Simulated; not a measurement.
# Simulated STM of Cu(110)-(1x2)-H, longbridge site, part 2 of 3

Wanted: filled- and empty-state images of Cu(110)-(1x2)-H, longbridge site.

Plane-wave DFT, PBE, built-in PAW (the session's first sound run).

So far. Step 2 (Relaxing the slab): The work function of the upper face is 4.19 eV.

## 3. Images and spectra

This step: plane-wave DFT, PBE, built-in PAW; Tersoff-Hamann images.

In the Tersoff-Hamann model the current follows the density of the states between the Fermi level and the bias, at the tip's place. That density is a faint tail, so the mesh is dense, empty bands are added and converged tightly, and narrow windows give the spectrum.

input.yaml reads:

```yaml
crystal:
  lattice:
    - [7.22, 0.0, 0.0]
    - [0.0, 2.5526554801, 0.0]
    - [0.0, 0.0, 22.6053109602]
  atoms:
    - { symbol: Cu, position: [0.0, 0.0, 0.3760178312] }
    - { symbol: Cu, position: [0.5, 0.0, 0.3760178312] }
    - { symbol: Cu, position: [0.25, 0.5, 0.4324792416] }
    - { symbol: Cu, position: [0.75, 0.5, 0.4324792416] }
    - { symbol: Cu, position: [0.002196805, 0.0, 0.4881192091] }
    - { symbol: Cu, position: [0.497803195, 0.0, 0.4881192091] }
    - { symbol: Cu, position: [0.25, 0.5, 0.551216927] }
    - { symbol: Cu, position: [0.75, 0.5, 0.5454451712] }
    - { symbol: Cu, position: [-0.0116504888, 0.0, 0.59968739] }
    - { symbol: Cu, position: [0.5116504888, 0.0, 0.59968739] }
    - { symbol: H, position: [0.25, 0.0, 0.6063939277] }
kpoints:
  mp_grid: { grid: [8, 24, 1] }
hamiltonian:
  xc: pbe
scf:
  occupations: { method: fermi_dirac, width: 0.05 }
  convergence: { dr2_threshold: 1.0e-09 }
  n_extra_bands: 23
efield:
  axis: 3
  dipole_correction: true
  ramp_position: 0.97
  ramp_width: 0.06
output:
  band_densities:
    - { e_range: [-0.3, 0] }
    - { e_range: [-1.0, 0] }
    - { e_range: [-2.0, 0] }
    - { e_range: [0, 0.3] }
    - { e_range: [0, 1.0] }
    - { e_range: [0, 2.0] }
    - { e_range: [-2.0, -1.8] }
    - { e_range: [-1.8, -1.6] }
    - { e_range: [-1.6, -1.4] }
    - { e_range: [-1.4, -1.2] }
    - { e_range: [-1.2, -1.0] }
    - { e_range: [-1.0, -0.8] }
    - { e_range: [-0.8, -0.6] }
    - { e_range: [-0.6, -0.4] }
    - { e_range: [-0.4, -0.2] }
    - { e_range: [-0.2, 0.0] }
    - { e_range: [0.0, 0.2] }
    - { e_range: [0.2, 0.4] }
    - { e_range: [0.4, 0.6] }
    - { e_range: [0.6, 0.8] }
    - { e_range: [0.8, 1.0] }
    - { e_range: [1.0, 1.2] }
    - { e_range: [1.2, 1.4] }
    - { e_range: [1.4, 1.6] }
    - { e_range: [1.6, 1.8] }
    - { e_range: [1.8, 2.0] }
  band_residual_tolerance: 0.0001
  dos: { projected: true, e_range: [-5, 4] }
  write_potential: true
  write_density: true
  volumetric_format: npy
basis:
  ecutwfc: "600 eV"
```

Command:

```bash
$ dft run input.yaml --threads 4 --pin off --max-ram 6144MiB --backend cpu --events-out ev --progress --plain --runs-dir out
```

Numbers of over 12 decimals in the logs are rounded to 6 here.

Output:

```text
[...]
Crystal: 11 atoms, lattice volume = 416.620 Å³
Basis set: ecut = 600 eV, 13893 PW (Γ)
Bands: 119, of which v1, the nominal top of the filled ones, is band 96 counted from 1 (95 counted from 0)
Symmetry: 4 space group operations
[...]
k-points: 65 of 192
[...]
SCF iter   1: F=—  HF=-66264.037521 eV  |F-HF|=—  |Δ(HF+E_count)|=         —  Δρ=2.87e-3  dr2=1.25e-1  ethr=1.77e-3  p=0.021 e·Å  D=8.93e-3 V/Å  ΔV_dip=-0.20 eV  dr2_dipole=1.30e-2  V_vac-E_F(+/−)=4.06/4.26 eV  ⟨swp⟩=7.5  Hψ=33114  notcnv=0  defer=531
[...]
SCF iter  13: F=-66264.039160 eV  HF=-66264.039160 eV  |F-HF|=3.93e-10  |Δ(HF+E_count)|=   1.82e-9  Δρ=2.73e-7  dr2=2.89e-10  ethr=1.00e-12  p=0.005 e·Å  D=2.38e-3 V/Å  ΔV_dip=-0.05 eV  dr2_dipole=1.28e-11  V_vac-E_F(+/−)=4.19/4.25 eV  ⟨swp⟩=5.7  Hψ=19075  notcnv=0
SCF 1 converged in 13 iterations: F = -66264.039160 eV  dr2 = 2.89e-10
[...]
WARN: The output density's exchange-correlation potential varies sharply where the density is thin. Do not read a vacuum level from v_tot or v_xc, or from such a field of the output density. On a cell that repeats whose density bears no net charge and no dipole along the vacuum's axis use v_es (v_loc + v_h of the components); under efield.dipole_correction with no amplitude use v_es + v_field, which holds any externa [...]
SCF converged after 13 iterations
Free energy (F): -66264.039160 eV
[...]
Internal energy: -66264.012889 eV  (E = F + TS)
E sigma→0 (E₀):  -66264.026025 eV
Entropy (-TS):   -0.026272 eV (-2.388 meV/atom)
Fermi energy:    1.825001 eV
Dipole field:    D = 0.002376 V/Å  (p = 0.005471 e·Å, saw-weighted, corrected)
Work function:   Φ+ = 4.1916 eV   Φ− = 4.2453 eV
[...]
--- Band table (eV; the first three rows and the last of 65) ---
  k-point 0: bands = [... 92 lower, 0.3192, 0.3386, 0.3833, 0.4396, 0.5617, 1.1880, 2.1842, 2.6609, ... 19 higher]
  k-point 1: bands = [... 92 lower, 0.3000, 0.3634, 0.4085, 0.4372, 0.6023, 1.3353, 2.2269, 2.6967, ... 19 higher]
  k-point 2: bands = [... 92 lower, 0.3025, 0.3768, 0.4823, 0.5944, 0.7291, 1.6630, 2.3535, 2.8009, ... 19 higher]
  k-point 64: bands = [... 92 lower, 1.8337, 1.9742, 2.6538, 3.2468, 3.2840, 3.3957, 4.7894, 4.8460, ... 19 higher]
--- Band densities, each state counted as filled ---
  window                                       electrons  max residual (eV)  cut levels
  e_range: [-0.3, 0]                            1.052083             2.6e-6           0
  e_range: [-1, 0]                              3.572917             2.6e-6           0
  e_range: [-2, 0]                             32.291667             2.6e-6           0
  e_range: [0, 0.3]                             0.833333             4.3e-5           0
  e_range: [0, 1]                               3.281250             5.0e-5           0
  e_range: [0, 2]                               6.864583             5.0e-5           0
  e_range: [-2, -1.8]                           9.302083             1.5e-6           0
  e_range: [-1.8, -1.6]                         8.916667             1.2e-6           0
  e_range: [-1.6, -1.4]                         7.906250             1.3e-6           0
  e_range: [-1.4, -1.2]                         1.604167             2.1e-6           0
  e_range: [-1.2, -1]                           0.989583             2.0e-6           0
  e_range: [-1, -0.8]                           0.989583             1.8e-6           0
  e_range: [-0.8, -0.6]                         0.583333             2.3e-6           0
  e_range: [-0.6, -0.4]                         0.750000             2.5e-6           0
  e_range: [-0.4, -0.2]                         0.479167             2.4e-6           0
  e_range: [-0.2, 0]                            0.770833             2.6e-6           0
  e_range: [0, 0.2]                             0.645833             4.3e-5           0
  e_range: [0.2, 0.4]                           0.447917             5.0e-5           0
  e_range: [0.4, 0.6]                           0.729167             5.0e-5           0
  e_range: [0.6, 0.8]                           0.677083             5.0e-5           0
  e_range: [0.8, 1]                             0.781250             4.9e-5           0
  e_range: [1, 1.2]                             0.645833             4.5e-5           0
  e_range: [1.2, 1.4]                           0.562500             4.5e-5           0
  e_range: [1.4, 1.6]                           0.843750             3.8e-5           0
  e_range: [1.6, 1.8]                           0.833333             4.0e-5           0
  e_range: [1.8, 2]                             0.697917             3.7e-5           0
```

The job ended after 79 s (4 threads of AMD EPYC 9B45 (Zen 5), shared host; peak memory 5.7 GiB).

In the SCF lines HF is the Harris–Foulkes energy and dr2 the Hartree energy of the density residual, in eV; the loop may stop once dr2 is under the threshold and the program's other checks hold. Hψ counts applications of the Hamiltonian.

This step gave:

```yaml
energy_at_zero_smearing: -66264.0260 eV
work_function_upper_face: 4.192 eV
work_function_lower_face: 4.245 eV
dipole_along_the_normal: 0.005471 e·Å
decay_constant_at_minus_0p3_v: 1.252 Å⁻¹
decay_constant_at_minus_1_v: 1.230 Å⁻¹
decay_constant_at_minus_2_v: 1.234 Å⁻¹
decay_constant_at_plus_0p3_v: 1.255 Å⁻¹
decay_constant_at_plus_1_v: 0.9779 Å⁻¹
decay_constant_at_plus_2_v: 0.9778 Å⁻¹
step_between_the_vacuum_levels: -0.05371 eV
```

Tip height over the top atom over a1 and a2. Constant current at the density 3.501e-04 e/Å^3, sample bias +1 V.

Ten even steps from '0' (2.75 Å) to '9' (3.09 Å):
```
987643100134678999998877889999
987643100134678999998877889999
987642100124678999998877889999
987642100124678999998877889999
987642100124678999998777789999
987642100124678999998777789999
987642100124678999998777789999
987642100124678999988777788999
987642100124678999988777788999
987542000024578999988777788999
987542000024578999988777788999
987542000024578999988777788999
987542000024578999988777788999
987542000024578999988777788999
987642100124678999988777788999
987642100124678999988777788999
987642100124678999998777789999
987642100124678999998777789999
987642100124678999998777789999
987642100124678999998877889999
987642100124678999998877889999
987643100134678999998877889999
987643100134678999998877889999
987643100134678999998877889999
```
Columns: a1 from 0 to 0.967; rows upwards: a2 from 0 to 0.958.

Tip height over the top atom over a1 and a2. Constant current at the density 2.118e-05 e/Å^3, sample bias -0.3 V.

Ten even steps from '0' (2.58 Å) to '9' (3.12 Å):
```
987653211235678999999999999999
987653211235678999999999999999
987653211235678999999999999999
987643211234678999999999999999
987643211234678999999999999999
987643111134678999999988999999
987643100134678999999988999999
987642100124678999999988999999
987642100124678999999988999999
987642100124678999999988999999
987642100124678999999988999999
987642100124678999999888899999
987642100124678999999988999999
987642100124678999999988999999
987642100124678999999988999999
987642100124678999999988999999
987643100134678999999988999999
987643111134678999999988999999
987643211234678999999999999999
987643211234678999999999999999
987653211235678999999999999999
987653211235678999999999999999
987653211235678999999999999999
987653211235678999999999999999
```
Columns: a1 from 0 to 0.967; rows upwards: a2 from 0 to 0.958.

Tip height over the top atom over a1 and a2. Constant current at the density 9.014e-05 e/Å^3, sample bias -1 V.

Ten even steps from '_' (2.58 Å) to '@' (3.12 Å):
```
@@%%##**++--::....::--++**##%%@@@@@@@@@@@@@@@@@@@@@@@@@@@@@@
@@%%##**++--::....::--++**##%%@@@@@@@@@@@@@@@@@@@@@@@@@@@@@@
@@%%##**==--::....::--==**##%%@@@@@@@@@@@@@@@@@@@@@@@@@@@@@@
@@%%##**==--::....::--==**##%%@@@@@@@@@@@@@@@@@@@@@@@@@@@@@@
@@%%##**==--::....::--==**##%%@@@@@@@@@@@@@@@@@@@@@@@@@@@@@@
@@%%##**==--........--==**##%%@@@@@@@@@@@@@@@@@@@@@@@@@@@@@@
%%%%##++==::..____..::==++##%%%%@@@@@@@@@@@@@@@@@@@@@@@@@@@@
%%%%##++==::..____..::==++##%%%%@@@@@@@@@@@@@@@@@@@@@@@@@@@@
%%%%##++==::..____..::==++##%%%%@@@@@@@@@@@@@@@@@@@@@@@@@@@@
%%%%**++==::..____..::==++**%%%%@@@@@@@@@@@@@@@@@@@@@@@@@@@@
%%##**++==::________::==++**##%%@@@@@@@@@@@@@@@@@@@@@@@@@@@@
%%##**++==::________::==++**##%%@@@@@@@@@@@@@@@@@@@@@@@@@@@@
%%##**++==::________::==++**##%%@@@@@@@@@@@@@@@@@@@@@@@@@@@@
%%%%**++==::..____..::==++**%%%%@@@@@@@@@@@@@@@@@@@@@@@@@@@@
%%%%##++==::..____..::==++##%%%%@@@@@@@@@@@@@@@@@@@@@@@@@@@@
%%%%##++==::..____..::==++##%%%%@@@@@@@@@@@@@@@@@@@@@@@@@@@@
%%%%##++==::..____..::==++##%%%%@@@@@@@@@@@@@@@@@@@@@@@@@@@@
@@%%##**==--........--==**##%%@@@@@@@@@@@@@@@@@@@@@@@@@@@@@@
@@%%##**==--::....::--==**##%%@@@@@@@@@@@@@@@@@@@@@@@@@@@@@@
@@%%##**==--::....::--==**##%%@@@@@@@@@@@@@@@@@@@@@@@@@@@@@@
@@%%##**==--::....::--==**##%%@@@@@@@@@@@@@@@@@@@@@@@@@@@@@@
@@%%##**++--::....::--++**##%%@@@@@@@@@@@@@@@@@@@@@@@@@@@@@@
@@%%##**++--::....::--++**##%%@@@@@@@@@@@@@@@@@@@@@@@@@@@@@@
@@%%##**++--::::::::--++**##%%@@@@@@@@@@@@@@@@@@@@@@@@@@@@@@
```
Columns: a1 from 0 to 0.967; rows upwards: a2 from 0 to 0.958.

Tip height over the top atom over a1 and a2. Constant current at the density 2.085e-04 e/Å^3, sample bias -2 V.

Ten even steps from '0' (2.73 Å) to '9' (3.10 Å):
```
998654222245689999998877889999
998653211235689999998877889999
998653211235689999998877889999
987653211235678999998777789999
987653211235678999988777788999
987643111134678999988777788999
987643100134678999988777788999
987642100124678999988777788999
887542100124578899887777778899
887542100124578899887777778899
887542000024578899887777778899
887542000024578899887777778899
887542000024578899887777778899
887542100124578899887777778899
887542100124578899887777778899
987642100124678999988777788999
987643100134678999988777788999
987643111134678999988777788999
987653211235678999988777788999
987653211235678999998777789999
998653211235689999998877889999
998653211235689999998877889999
998654222245689999998877889999
998754222245789999998877889999
```
Columns: a1 from 0 to 0.967; rows upwards: a2 from 0 to 0.958.

Density over a1 and a2. Constant height 5 Å over the top atom, sample bias +2 V.

Ten even steps from '0' (1.76 × 1e-5 e/Å³) to '9' (2.40 × 1e-5 e/Å³):
```
997542000024579999865433456899
997542000024579999865433456899
997542000024579999865433456899
997542000024579999865433456899
997542000024579999865433456899
997542000024579999865433456899
997542000024579999865433456899
997542000024579999865433456899
997542000024579999865433456899
997542000024579999865433456899
997542000024579999865433456899
997542000024579999865433456899
997542000024579999865433456899
997542000024579999865433456899
997542000024579999865433456899
997542000024579999865433456899
997542000024579999865433456899
997542000024579999865433456899
997542000024579999865433456899
997542000024579999865433456899
997542000024579999865433456899
997542000024579999865433456899
997542000024579999865433456899
997542000024579999865433456899
```
Columns: a1 from 0 to 0.967; rows upwards: a2 from 0 to 0.958.

Table of local density of states 4 A over the top atom by energy, zero at the Fermi level; values in e/(Å³ eV):

```tsv
energy (eV)	mean over the cell	over H (atom 11)	over Cu (atom 9)
-1.90	8.5e-6	8.0e-6	9.8e-6
-1.70	3.5e-6	3.2e-6	4.4e-6
-1.50	3.5e-6	3.7e-6	4.5e-6
-1.30	1.5e-5	1.6e-5	1.7e-5
-1.10	2.0e-5	9.5e-6	2.2e-5
-0.90	1.4e-5	6.6e-6	1.6e-5
-0.70	6.8e-6	3.6e-6	7.5e-6
-0.50	7.5e-6	3.3e-6	8.6e-6
-0.30	5.1e-6	2.3e-6	6.1e-6
-0.10	6.0e-6	2.6e-6	6.7e-6
0.10	4.9e-6	1.8e-6	5.6e-6
0.30	1.9e-5	1.6e-5	2.0e-5
0.50	9.4e-5	7.9e-5	9.9e-5
0.70	7.7e-5	6.4e-5	8.1e-5
0.90	6.1e-5	3.6e-5	7.1e-5
1.10	9.5e-5	6.9e-5	1.1e-4
1.30	8.7e-5	5.5e-5	1.1e-4
1.50	1.0e-4	8.5e-5	1.2e-4
1.70	1.5e-4	1.1e-4	1.9e-4
1.90	9.5e-5	5.7e-5	1.3e-4
```

States from 0 to 1 eV. The planar mean of the window's density by height over the top atom:

```tsv
height over the top atom (Å)	planar mean of the window's density (e/Å³)
1.50	0.00506
1.75	0.00333
2.00	0.00216
2.25	0.00138
2.50	8.8e-4
2.75	5.6e-4
3.00	3.5e-4
3.25	2.2e-4
3.50	1.4e-4
3.75	8.4e-5
4.00	5.1e-5
4.25	3.1e-5
4.50	1.9e-5
4.75	1.2e-5
5.00	7.0e-6
5.25	4.3e-6
5.50	2.6e-6
5.75	1.5e-6
6.00	9.3e-7
6.25	5.6e-7
6.50	3.3e-7
6.75	2.0e-7
7.00	1.2e-7
```

Projected DOS per atom over height of the atomic layer and energy from the Fermi level. Layers: Cu2 Cu2 Cu2 Cu2 Cu2H from below.

Values in states/eV, 22 rows by 5 columns, each cell a mean:
```
0.06 0.05 0.08 0.08 0.07
0.08 0.06 0.07 0.07 0.06
0.10 0.08 0.08 0.09 0.09
0.13 0.12 0.12 0.12 0.13
0.16 0.13 0.13 0.12 0.15
0.24 0.19 0.17 0.18 0.19
0.24 0.20 0.18 0.18 0.19
0.27 0.23 0.20 0.23 0.20
0.27 0.22 0.17 0.21 0.19
0.25 0.21 0.22 0.19 0.20
0.29 0.27 0.24 0.24 0.22
0.40 0.28 0.33 0.25 0.31
0.77 0.42 0.53 0.33 0.48
6.44 3.76 3.19 2.00 2.12
5.52 3.41 3.73 3.23 4.23
3.72 2.66 2.87 2.29 2.93
3.60 3.79 4.16 3.50 2.36
2.26 3.55 2.68 3.34 1.76
1.27 2.57 1.73 3.07 1.20
0.76 2.46 2.46 2.89 0.68
0.60 1.17 1.85 2.03 0.54
0.33 0.65 1.00 1.10 0.43
```
Columns: height of the atomic layer (Å) from 8.5 to 13.6 (not evenly spaced); rows upwards: energy from the Fermi level (eV) from -4.97 to 3.92.

Band density in the ca plane at fractional y = 0.000, with atoms of Cu and H within 0.2 Å of it.

Ten steps, logarithmic in the rise over the least value, from '0' (0.00 Å⁻³) to '9' (0.14 Å⁻³), each cell a mean:
```
00012347862124786321489532100000000000000000
00011244432223443222355432100000000000000000
00001233332222222222344321100000000000000000
00001223332222222222333221000000000000000000
00001122322222222222222221000000000000000000
00001223332222222222333221000000000000000000
00001233332222222222344322100000000000000000
00011344432223443222356432100000000000000000
00012347862124786322489532100000000000000000
00012348973124897321489532100000000000000000
00011335652224675321256432100000000000000000
00001233332223333221223321000000000000000000
00001223333332222221234321000000000000000000
00001122333332222211246531000000000000000000
00001122333332222211246531000000000000000000
00001223333332222221234321000000000000000000
00001233332223333221223321000000000000000000
00011335652224665321256432100000000000000000
00012348973124897321489532100000000000000000
```
Columns run along c (16.0 Å, from fractional 0.25 to 0.96 of the cell), rows up along a (7.2 Å). Atoms in or near the plane, at fractional coordinates: Cu at (0.38, 0.00), Cu at (0.38, 0.50), Cu at (0.49, 0.00), Cu at (0.49, 0.50), Cu at (0.60, 0.99), Cu at (0.60, 0.51), H at (0.61, 0.25).

Band density in the ca plane at fractional y = 0.000, with atoms of Cu and H within 0.2 Å of it.

Ten steps, logarithmic in the rise over the least value, from '0' (0.00 Å⁻³) to '9' (0.64 Å⁻³), each cell a mean:
```
00011347862114786311489632100000000000000000
00001234431112333211356432100000000000000000
00001223221112222222233321100000000000000000
00001122222111222222222221000000000000000000
00000112222111222222222211000000000000000000
00001122222111222222222221000000000000000000
00001223221112222222233321100000000000000000
00001234432112343211356432100000000000000000
00011347862114786311489632100000000000000000
00011348973124897311489632100000000000000000
00001245652123665211256421100000000000000000
00001233321112222211122221000000000000000000
00001122222222222211123321000000000000000000
00000112222222222221245421000000000000000000
00000112222222222221245421000000000000000000
00001122222222222211123321000000000000000000
00001233321112222211122221000000000000000000
00001245642123564211256421100000000000000000
00011348973124897311489632100000000000000000
```
Columns run along c (16.0 Å, from fractional 0.25 to 0.96 of the cell), rows up along a (7.2 Å). Atoms in or near the plane, at fractional coordinates: Cu at (0.38, 0.00), Cu at (0.38, 0.50), Cu at (0.49, 0.00), Cu at (0.49, 0.50), Cu at (0.60, 0.99), Cu at (0.60, 0.51), H at (0.61, 0.25).

Band density in the ca plane at fractional y = 0.000, with atoms of Cu and H within 0.2 Å of it.

Values in units of 1e0 Å⁻³, 10 rows by 16 columns, each cell a mean:
```
0.0 0.0 1.4 1.7 0.1 1.5 0.1 1.2 2.0 0.0 0.0 0.0 0.0 0.0 0.0 0.0
0.0 0.0 0.1 0.0 0.0 0.0 0.0 0.0 0.1 0.0 0.0 0.0 0.0 0.0 0.0 0.0
0.0 0.0 0.0 0.0 0.0 0.0 0.0 0.0 0.0 0.0 0.0 0.0 0.0 0.0 0.0 0.0
0.0 0.0 0.1 0.1 0.0 0.1 0.0 0.1 0.2 0.0 0.0 0.0 0.0 0.0 0.0 0.0
0.0 0.0 2.5 3.1 0.1 2.9 0.2 1.9 3.0 0.0 0.0 0.0 0.0 0.0 0.0 0.0
0.0 0.0 1.4 1.8 0.1 1.8 0.1 0.7 1.0 0.0 0.0 0.0 0.0 0.0 0.0 0.0
0.0 0.0 0.1 0.0 0.0 0.0 0.0 0.0 0.1 0.0 0.0 0.0 0.0 0.0 0.0 0.0
0.0 0.0 0.0 0.0 0.0 0.0 0.0 0.0 0.1 0.0 0.0 0.0 0.0 0.0 0.0 0.0
0.0 0.0 0.1 0.1 0.0 0.1 0.0 0.0 0.1 0.0 0.0 0.0 0.0 0.0 0.0 0.0
0.0 0.0 2.5 3.2 0.1 3.2 0.2 1.4 2.1 0.0 0.0 0.0 0.0 0.0 0.0 0.0
```
Columns run along c (16.0 Å, from fractional 0.25 to 0.96 of the cell), rows up along a (7.2 Å). Atoms in or near the plane, at fractional coordinates: Cu at (0.38, 0.00), Cu at (0.38, 0.50), Cu at (0.49, 0.00), Cu at (0.49, 0.50), Cu at (0.60, 0.99), Cu at (0.60, 0.51), H at (0.61, 0.25).

By hand: a state at energy E under a flat barrier decays with κ = 0.512 √(barrier in eV) Å⁻¹. For the window at +0.3 V the mean barrier is 4.19 − (+0.15) = 4.04 eV, so κ = 1.03 Å⁻¹ for states at the zone centre; the fit gives 1.25 Å⁻¹. It is larger, as for states with momentum along the surface, which decay faster.

Over the biases and setpoints the corrugation runs from 0.15 to 0.59 Å.

[end of part 2 of 3]

[Logs are printed without paths, hosts, clocks, repeated set-up lines and the standing remarks that a program may print on its own settings, such as how far it seeks lower states.]

[Hosts, paths, dates, database ids (printed as entryN), source tags and the programs' standing remarks are cut or masked in the printed files.]
